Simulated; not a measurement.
# What other settings do to the phonons of (SrO)1(MgS)3 [001] superlattice, started as rocksalt type, part 2 of 2

Wanted: the effect of changed and faulty phonon settings on (SrO)1(MgS)3 [001] superlattice, started as rocksalt type.

DFT PBE, scalar-relativistic, plane waves, PAW.

So far. Step 2 (Modes at Γ): Before it was imposed, the acoustic sum rule was missed by 5.5e-4 eV/Å² and the charge sum rule by 0.016 e. Small misses are needed for a sound result but don't prove that mesh and cutoff are converged. The lowest optical mode is imaginary, 201.3i cm⁻¹, so the energy falls along it.

The structure was built from a prototype and need not be the compound's stable phase.

**3. Test: looser force threshold**

The change under test: looser force threshold. Small displacements give small forces, which a loose threshold can swamp. Against the base run the input also has finite displacements, to which this key belongs, in place of linear response, in the unit cell, no field response, no Raman tensors and a cap on SCF iterations.

input.yaml

```yaml
crystal:
  lattice:
    - [2.585510553, 2.585510553, 0.0]
    - [-2.585510553, 2.585510553, 0.0]
    - [0.0, 0.0, 10.8311337944]
  atoms:
    - { symbol: Mg, position: [0.5, 0.5, 0.247238246] }
    - { symbol: Mg, position: [0.0, 0.0, 0.5] }
    - { symbol: Mg, position: [0.5, 0.5, 0.752761754] }
    - { symbol: O, position: [0.5, 0.5, 0.0] }
    - { symbol: S, position: [0.0, 0.0, 0.2622645289] }
    - { symbol: S, position: [0.5, 0.5, 0.5] }
    - { symbol: S, position: [0.0, 0.0, 0.7377354711] }
    - { symbol: Sr, position: [0.0, 0.0, 0.0] }
kpoints:
  mp_grid: { grid: [8, 8, 2] }
hamiltonian:
  xc: pbe
scf:
  occupations: { method: fixed }
  max_iter: 90
output:
  eigenvalues: true
phonons:
  method: fd
  supercell: [1, 1, 1]
  dr2_threshold: 0.0001
  amplitude: 0.002
```

Run with:

```sh
dft run input.yaml --threads 4 --pin off --max-ram 14336MiB --backend cpu --events-out ev --progress --plain --runs-dir out
```

Numbers of over 12 decimals in the logs are rounded to 6 here.

Output:

```text
Warning: phonons.dr2_threshold = 1e-4 eV is looser than this run's default, which is 1e-7 eV or tighter. The error in the forces grows as the threshold's square root, so leave the key out unless less accurate forces are enough
[...]
Crystal: 8 atoms, lattice volume = 144.809 Å³
Basis set: ecut = 420 eV, 2821 PW (Γ), exchange–correlation on 50×50×150 points (8 copies of the dense FFT grid, shifted against one another)
Bands: 40, of which v1, the nominal top of the filled ones, is band 32 counted from 1 (31 counted from 0)
Symmetry: 16 space group operations
k-points: 30 of 128
[...]
SCF iter   1: F=—  HF=-12600.378897 eV  |F-HF|=—  |Δ(HF+E_count)|=         —  Δρ=1.50e-3  dr2=8.40e-3  ethr=1.77e-3  ⟨swp⟩=5.3  Hψ=4625  notcnv=0  defer=134
[...]
SCF iter   6: F=-12600.374475 eV  HF=-12600.374475 eV  |F-HF|=6.00e-8  |Δ(HF+E_count)|=   3.22e-6  Δρ=2.68e-5  dr2=9.15e-7  ethr=2.31e-8  ⟨swp⟩=14.6  Hψ=8879  notcnv=0
SCF 1 converged in 6 iterations: F = -12600.374475 eV  dr2 = 9.15e-7
[...]
Symmetry: 2 space group operations
k-points: 42 of 128 (time reversal used)
[...]
iter 1 solved again at ethr=2.03e-8 eV; its pass at ethr=3.10e-3 eV (dr2=1.30e-5 eV) is discarded
[...]
SCF iter   3: F=-12600.374465 eV  HF=-12600.374466 eV  |F-HF|=3.16e-7  |Δ(HF+E_count)|=   6.88e-7  Δρ=1.86e-5  dr2=4.77e-7  ethr=4.72e-9  ⟨swp⟩=4.0  Hψ=7196  notcnv=0
SCF 2 converged in 3 iterations: F = -12600.374465 eV  dr2 = 4.77e-7
[...]
SCF iter   3: F=-12600.374467 eV  HF=-12600.374468 eV  |F-HF|=4.40e-7  |Δ(HF+E_count)|=   1.03e-7  Δρ=2.14e-5  dr2=5.88e-7  ethr=3.40e-9  ⟨swp⟩=4.0  Hψ=6826  notcnv=0
SCF 3 converged in 3 iterations: F = -12600.374467 eV  dr2 = 5.88e-7
[...]
SCF iter   3: F=-12600.374470 eV  HF=-12600.374471 eV  |F-HF|=3.97e-7  |Δ(HF+E_count)|=   3.45e-7  Δρ=2.22e-5  dr2=6.05e-7  ethr=2.75e-9  ⟨swp⟩=4.0  Hψ=7094  notcnv=0
SCF 4 converged in 3 iterations: F = -12600.374470 eV  dr2 = 6.05e-7
[...]
SCF iter   3: F=-12600.374465 eV  HF=-12600.374466 eV  |F-HF|=4.57e-7  |Δ(HF+E_count)|=   1.13e-8  Δρ=2.17e-5  dr2=6.39e-7  ethr=2.79e-9  ⟨swp⟩=4.0  Hψ=7041  notcnv=0
SCF 5 converged in 3 iterations: F = -12600.374465 eV  dr2 = 6.39e-7
[...]
SCF iter   3: F=-12600.374463 eV  HF=-12600.374464 eV  |F-HF|=7.57e-7  |Δ(HF+E_count)|=   1.02e-7  Δρ=2.67e-5  dr2=9.37e-7  ethr=2.70e-9  ⟨swp⟩=4.0  Hψ=7038  notcnv=0
SCF 6 converged in 3 iterations: F = -12600.374463 eV  dr2 = 9.37e-7
[...]
SCF iter   3: F=-12600.374464 eV  HF=-12600.374464 eV  |F-HF|=3.14e-8  |Δ(HF+E_count)|=   5.37e-7  Δρ=6.87e-6  dr2=8.37e-8  ethr=9.30e-10  ⟨swp⟩=3.3  Hψ=6462  notcnv=0
SCF 7 converged in 3 iterations: F = -12600.374464 eV  dr2 = 8.37e-8
[...]
SCF iter   3: F=-12600.374470 eV  HF=-12600.374470 eV  |F-HF|=1.56e-7  |Δ(HF+E_count)|=   9.26e-8  Δρ=1.37e-5  dr2=2.53e-7  ethr=3.42e-9  ⟨swp⟩=3.3  Hψ=7116  notcnv=0
SCF 8 converged in 3 iterations: F = -12600.374470 eV  dr2 = 2.53e-7
[...]
SCF iter   3: F=-12600.374470 eV  HF=-12600.374470 eV  |F-HF|=4.31e-8  |Δ(HF+E_count)|=   4.92e-7  Δρ=1.48e-5  dr2=3.03e-7  ethr=8.73e-10  ⟨swp⟩=3.3  Hψ=6416  notcnv=0
SCF 9 converged in 3 iterations: F = -12600.374470 eV  dr2 = 3.03e-7
SCF converged after 6 iterations
Free energy (F): -12600.374475 eV
[...]
Internal energy: -12600.374475 eV  (E = F + TS)
E sigma→0 (E₀):  -12600.374475 eV
Fermi energy:    6.409454 eV
[...]
--- Forces (eV/Å), atoms counted from 1 ---
  atom   1  Mg     0.00000000     0.00000000    -0.00004742
  atom   2  Mg     0.00000000     0.00000000     0.00000000
  atom   3  Mg     0.00000000     0.00000000     0.00004742
  atom   4  O      0.00000000    -0.00000000     0.00000000
  atom   5  S      0.00000000     0.00000000    -0.00044377
  atom   6  S      0.00000000     0.00000000     0.00000000
  atom   7  S      0.00000000     0.00000000     0.00044377
  atom   8  Sr    -0.00000000     0.00000000     0.00000000
  max |Σ_I F_I| component: 1.29e-26 eV/Å
--- Band table (eV; the first three rows and the last of 30) ---
  k-point 0: bands = [... 28 lower, 6.1891, 6.3714, 6.4095, 6.4095, 9.2033, 10.3276, 10.3973, 10.9591, ... 4 higher]
  k-point 1: bands = [... 28 lower, 6.2768, 6.2768, 6.3070, 6.3070, 9.8332, 9.9833, 10.4551, 11.0775, ... 4 higher]
  k-point 2: bands = [... 28 lower, 6.0093, 6.0964, 6.3248, 6.3603, 9.7604, 10.7040, 10.8781, 11.1580, ... 4 higher]
  k-point 29: bands = [... 28 lower, 4.8297, 5.1709, 6.0666, 6.0666, 9.4265, 9.7769, 10.7994, 10.7994, ... 4 higher]
--- Phonons: 8 displaced members + reference (amplitude 0.002 Å, Σ member SCF iterations 24) ---
  symmetry images taken by strict's conditions (phonons.symmetry_images: auto; settled by no image being taken that strict refuses)
  ASR residual: 1.504e-1 → 0.000e0 eV/Å²; symmetrization residual: 4.172e-2 eV/Å²
  largest component of a force at the reference: 4.4e-4 eV/Å
[...]
density of states and harmonic sums: on the 17×17×6 q-mesh, interpolated from the force constants of a 1×1×1 supercell (no non-analytic term)
  largest difference from the sums on the solved wave vectors: F 4.02e-1 eV, S 6.61e-4 and C_V 2.58e-4 eV/K
  zero-point energy: 0.276266 eV/cell   skipped modes (ω ≤ 0): 183, of them read as no rigid motion or as one in doubt: 180 (1.000e0 modes/cell left out, lowest -204.50 cm⁻¹)   left out of the sums: 4.17e-2 of the cell's modes: C_V's classical limit lies that fraction below 3 k_B per atom; for a crystal, a wire or a layer, F and S can be off by more, and a phonons.interpolated_qmesh denser along its periods is the remedy for the sampling
```

The job ended after 34 s (4 threads of Arm Neoverse V1, shared host; peak memory 0.56 GiB).

The run finished. A setting was moved off its sound value on purpose, so it serves as a test and not as the result.

The fault put into the input: a force threshold too loose for the displacement.

**4. Test: coarser exchange-correlation grid**

The change under test: coarser exchange-correlation grid. A coarse grid for exchange and correlation breaks translation symmetry slightly, which shows in the acoustic modes. Against the base run the input also has a 2×2×1 q mesh and no Raman tensors.

input.yaml, the sections that differ from step 3:

```yaml
scf:
  occupations: { method: fixed }
phonons:
  method: dfpt
  dielectric: true
  rigid_motions: translations
  qmesh: [2, 2, 1]
  temperatures: { t_max: 1000, t_step: 50 }
  qpath:
    path:
      - [[0.0, 0.0, 0.0], [0.0, 0.5, 0.0], [0.5, 0.5, 0.0], [0.0, 0.0, 0.0], [0.0, 0.0, 0.5], [0.0, 0.5, 0.5], [0.5, 0.5, 0.5], [0.0, 0.0, 0.5]]
      - [[0.0, 0.5, 0.0], [0.0, 0.5, 0.5]]
      - [[0.5, 0.5, 0.0], [0.5, 0.5, 0.5]]
    npoints: 10
basis:
  xc_grid: 1
# crystal, kpoints, hamiltonian, output: as in step 3
```

Output:

```text
Warning: phonons: the dynamical matrix that this run interpolates holds no multipole term above the dipole-dipole one, and a site of this crystal is no centre of inversion, so its interpolated transverse optical and acoustic branches and sound speeds can stay off near Gamma, and the density of states and the thermodynamics with them. What a run solves at a wave vector of phonons.qpoints, Gamma apart, where the deck admits one, is free of this, and under fd what a larger phonons.supercell samples
[...]
Crystal: 8 atoms, lattice volume = 144.809 Å³
Basis set: ecut = 420 eV, 2821 PW (Γ)
Bands: 40, of which v1, the nominal top of the filled ones, is band 32 counted from 1 (31 counted from 0)
Symmetry: 16 space group operations
k-points: 42 of 128 (irreducible under 2 space group operations, time reversal used)
[...]
SCF iter   1: F=—  HF=-12600.378031 eV  |F-HF|=—  |Δ(HF+E_count)|=         —  Δρ=1.49e-3  dr2=8.42e-3  ethr=1.77e-3  ⟨swp⟩=5.3  Hψ=6497  notcnv=0  defer=191
[...]
SCF iter   9: F=-12600.374521 eV  HF=-12600.374521 eV  |F-HF|=9.82e-11  |Δ(HF+E_count)|=  7.46e-10  Δρ=2.73e-7  dr2=8.97e-11  ethr=1.00e-12  ⟨swp⟩=15.5  Hψ=13767  notcnv=0
SCF 1 converged in 9 iterations: F = -12600.374521 eV  dr2 = 8.97e-11
[...]
Bands: 33, of which v1, the nominal top of the filled ones, is band 32 counted from 1 (31 counted from 0)
k-points: 10 of 128
[...]
Eigensolver: Dense (10 Hₖ)
SCF iter   1: F=—  HF=-12600.283168 eV  |F-HF|=—  |Δ(HF+E_count)|=         —  Δρ=3.61e-4  dr2=4.99e-5  ethr=1.00e-1
[...]
SCF iter   4: F=-12600.283226 eV  HF=-12600.283226 eV  |F-HF|=2.48e-8  |Δ(HF+E_count)|=   1.40e-6  Δρ=8.15e-6  dr2=9.59e-8  ethr=9.12e-9
SCF 1 converged in 4 iterations: F = -12600.283226 eV  dr2 = 9.59e-8
[...]
NSCF: frozen V_eff on 30 k-points
[...]
DFPT response loops at q = (0, -0.5, 0) (fractional): preconditioner auto → Resta (q_TF=auto, 2.381 Å⁻¹)  ε∞=5.0 (no band partly filled); β = 1.00, the filter's whole step (`scf.mixing.beta` (0.50) is not read by the response loops at its default; to damp them type it under 1.00, their step now; it binds the ground state too); Broyden in place of MSR1
[...]
SCF converged after 9 iterations
Free energy (F): -12600.374521 eV
[...]
Internal energy: -12600.374521 eV  (E = F + TS)
E sigma→0 (E₀):  -12600.374521 eV
Fermi energy:    6.409287 eV
[...]
--- Band table (eV; the first three rows and the last of 42) ---
  k-point 0: bands = [... 28 lower, 6.1889, 6.3712, 6.4093, 6.4093, 9.2032, 10.3273, 10.3975, 10.9590, ... 4 higher]
  k-point 1: bands = [... 28 lower, 6.2766, 6.2766, 6.3069, 6.3069, 9.8331, 9.9833, 10.4552, 11.0772, ... 4 higher]
  k-point 2: bands = [... 28 lower, 6.0092, 6.0963, 6.3246, 6.3601, 9.7603, 10.7039, 10.8782, 11.1580, ... 4 higher]
  k-point 41: bands = [... 28 lower, 4.8293, 5.1706, 6.0665, 6.0665, 9.4263, 9.7767, 10.7996, 10.7996, ... 4 higher]
[...]
ASR residual: 2.097e-2 → 0.000e0 eV/Å²; symmetrization residual: 1.633e-5 eV/Å²
[...]
ε∞ (high-frequency dielectric tensor):
        5.053485    -0.000000     0.000000
       -0.000000     5.053485     0.000000
        0.000000     0.000000     5.116987
[...]
Born effective charges Z* (e; rows j = field, columns β = displacement):
    site 0:
         2.41048    0.00000   -0.00000
         0.00000    2.41048   -0.00000
         0.00000    0.00000    2.23117
    site 1:
         2.32621    0.00000   -0.00000
         0.00000    2.32621   -0.00000
         0.00000    0.00000    2.04598
    site 2:
         2.41048    0.00000    0.00000
         0.00000    2.41048    0.00000
         0.00000    0.00000    2.23117
    site 3:
        -2.51633    0.00000   -0.00000
        -0.00000   -2.51633   -0.00000
         0.00000    0.00000   -2.74697
    site 4:
        -2.35061   -0.00000   -0.00000
        -0.00000   -2.35061   -0.00000
         0.00000    0.00000   -2.02948
    site 5:
        -2.32596    0.00000   -0.00000
        -0.00000   -2.32596   -0.00000
         0.00000    0.00000   -2.20428
    site 6:
        -2.35061   -0.00000   -0.00000
         0.00000   -2.35061   -0.00000
        -0.00000   -0.00000   -2.02948
    site 7:
         2.39634    0.00000   -0.00000
         0.00000    2.39634   -0.00000
         0.00000    0.00000    2.50189
  Z* charge neutrality: 3.236e-2 e pre-enforcement
  solved inside a basis spanned on kpoints, on 8×8×2 k-points, its susceptibility summed on 12×12×4: ε∞ is read to err by 2.4e-2, Z* by 2.5e-2 e (field_mesh: kpoints solves on kpoints); Z* is corrected for what the basis lacks
  optical modes at Γ without the LO–TO term, one row a degenerate level:
      ω (cm⁻¹)  modes    IR ((D/Å)²/amu)
       -201.32      1            23.6140
         75.91      2             1.5409
        112.01      2             0.0000
        126.03      2             1.1417
        136.33      1             0.0000
        170.29      1             3.1225
        220.33      1             2.4103
        238.41      2             3.5353
        252.52      2            70.4896
        258.23      2             0.0000
        269.94      2             0.6030
        293.09      1             1.6261
        307.09      1             0.0000
[...]
optical modes at Γ + LO–TO along q̂ = [1.0000, 0.0000, 0.0000]:
      ω (cm⁻¹)  modes    IR ((D/Å)²/amu)
[...]
optical modes at Γ + LO–TO along q̂ = [0.0000, 1.0000, 0.0000]:
      ω (cm⁻¹)  modes    IR ((D/Å)²/amu)
[...]
optical modes at Γ + LO–TO along q̂ = [0.0000, 0.0000, 1.0000]:
      ω (cm⁻¹)  modes    IR ((D/Å)²/amu)
[...]
112.01      2             0.0000
        126.03      2             1.1417
        136.33      1             0.0000
        193.65      1             1.7594
        238.41      2             3.5353
        247.03      1             4.6255
        252.52      2            70.4896
        258.23      2             0.0000
        269.94      2             0.6030
        299.72      1             0.8824
        307.09      1             0.0000
        372.01      1            21.9220
--- Phonons (arbitrary-q DFPT): 3 irreducible q on the 2×2×1 mesh ---
  q = [0.0000, 0.0000, 0.0000] (star 1, of the zone-centre solve; hermiticity 2.28e-6, symmetrization 3.84e-7): -201.32 -0.00 0.00 0.00 75.91 75.91 112.01 112.01 126.03 126.03 136.33 170.29 220.33 238.41 238.41 252.52 252.52 258.23 258.23 269.94 269.94 293.09 307.09 320.49
  q = [0.0000, -0.5000, 0.0000] (star 2, 12 solved perturbations in 708 linear systems a pass and spin channel, the states on 68 of 128 k-point pairs; hermiticity 1.10e-6, symmetrization 5.40e-7): -215.71 67.35 74.56 123.31 138.27 166.52 168.16 188.87 201.16 203.07 204.33 204.84 208.19 216.28 234.65 276.52 278.54 282.37 291.74 299.67 318.69 331.94 352.78 404.81
[...]
sum rule: each row above includes the acoustic sum rule's correction from the zone centre's row sums; it moved no ω² by more than (18.88 cm⁻¹)²
  mesh force constants: q→R imaginary residual 5.08e-18; ASR residual 2.097e-2 → 0.000e0 eV/Å²; symmetrization residual 3.553e-15 eV/Å²
  interpolated dispersion: 94 rows × 24 modes
[...]
```

It took 5.4 min on 4 threads; peak memory 1.5 GiB.

This step gave:

- sum-rule residual before enforcement: 0.02097 eV/Å²
- miss of the charge sum rule: 0.03236 e
- estimated error of the dielectric tensor: 0.02395
- estimated error of the Born charges: 0.02526 e
- mean high-frequency dielectric constant: 5.075
- largest Born charge (third of the trace): -2.593 e
- top of the zone-centre spectrum with the field: 418.2 cm⁻¹
- lowest mode on the q mesh (acoustic modes at Γ apart): -220.4 cm⁻¹
- highest frequency at a solved wavevector (no LO-TO term at Γ): 404.8 cm⁻¹

Frequencies (cm⁻¹) solved at each irreducible wavevector; negative means imaginary. Frequencies by wavevector, by row:

```tsv
q in reciprocal lattice units	star	mode 1	mode 2	mode 3	mode 4	mode 22	mode 23	mode 24
0 0 0	1	-201.3	0	0	0	293.1	307.1	320.5
0 -0.5 0	2	-215.7	67.3	74.6	123.3	331.9	352.8	404.8
-0.5 -0.5 0	1	-220.4	103	105	132.4	297.8	308.4	308.4
```

Without the LO-TO term. Patterns of degenerate modes are one choice out of their space. The modes at Γ (shares of kinetic energy by element, %) (negative means imaginary):

```tsv
mode	frequency (cm⁻¹)	symmetry	Mg %	O %	S %	Sr %
1	-201.3	A2u	52	43	3	2
2	0.0	acoustic	27	6	35	32
3	0.0	acoustic	27	6	35	32
4	0.0	acoustic	27	6	35	32
5	75.9	Eu	16	1	24	59
6	75.9	Eu	16	1	24	59
7	112.0	Eg	44	0	56	0
8	112.0	Eg	44	0	56	0
9	126.0	Eu	53	1	41	5
10	126.0	Eu	53	1	41	5
11	136.3	A1g	89	0	11	0
12	170.3	A2u	13	1	51	34
13	220.3	A2u	57	21	17	5
14	238.4	Eu	3	83	10	4
15	238.4	Eu	3	83	10	4
16	252.5	Eu	58	9	33	0
17	252.5	Eu	58	9	33	0
18	258.2	Eg	56	0	44	0
19	258.2	Eg	56	0	44	0
20	269.9	Eu	43	0	57	0
21	269.9	Eu	43	0	57	0
22	293.1	A2u	6	12	55	26
23	307.1	A1g	11	0	89	0
24	320.5	A2u	45	16	39	0
```

With coarser exchange-correlation grid the modes at Γ move by up to 0.1 cm⁻¹.

The log warns of the k mesh: “the force constants stand on the 8×8×2 k-mesh, whose period is 11.80 times the interband length at k = (0.0000, 0.0000, 0.0000), direct gap 2.794 eV, under 14: take them and everything formed from them as unconverged”.

**5. Outcome**

```yaml
highest_optical_mode_at_the_zone_centre_no_lo_to_term_base: 321 cm⁻¹
lowest_optical_zone_centre_mode_base: -201 cm⁻¹
highest_optical_mode_at_the_zone_centre_no_lo_to_term_coarser_exchange_correlation_grid: 320 cm⁻¹
lowest_optical_zone_centre_mode_coarser_exchange_correlation_grid: -201 cm⁻¹
```

**Reading.** Of the tests that ran, the largest move (3.2 cm⁻¹) comes with looser force threshold. With finite displacements and looser force threshold in place of linear response, the modes at Γ move by up to 3.2 cm⁻¹, and the result is not to be trusted. With coarser exchange-correlation grid the modes at Γ move by up to 0.1 cm⁻¹. The base run itself has imaginary modes: it ran to its end, but the structure is not a minimum. With the field response the log warns that the k mesh is coarse for the force constants too, so the frequencies may not be converged. The starting cell was built on a prototype and not taken from a measurement, so the phase need not exist. These are harmonic frequencies at zero temperature: anharmonic shifts, linewidths and thermal expansion are left out.

[Logs are printed without paths, hosts, clocks, repeated set-up lines and the standing remarks that a program may print on its own settings, such as how far it seeks lower states.]

[Hosts, paths, dates, database ids (printed as entryN), source tags and the programs' standing remarks are cut or masked in the printed files.]
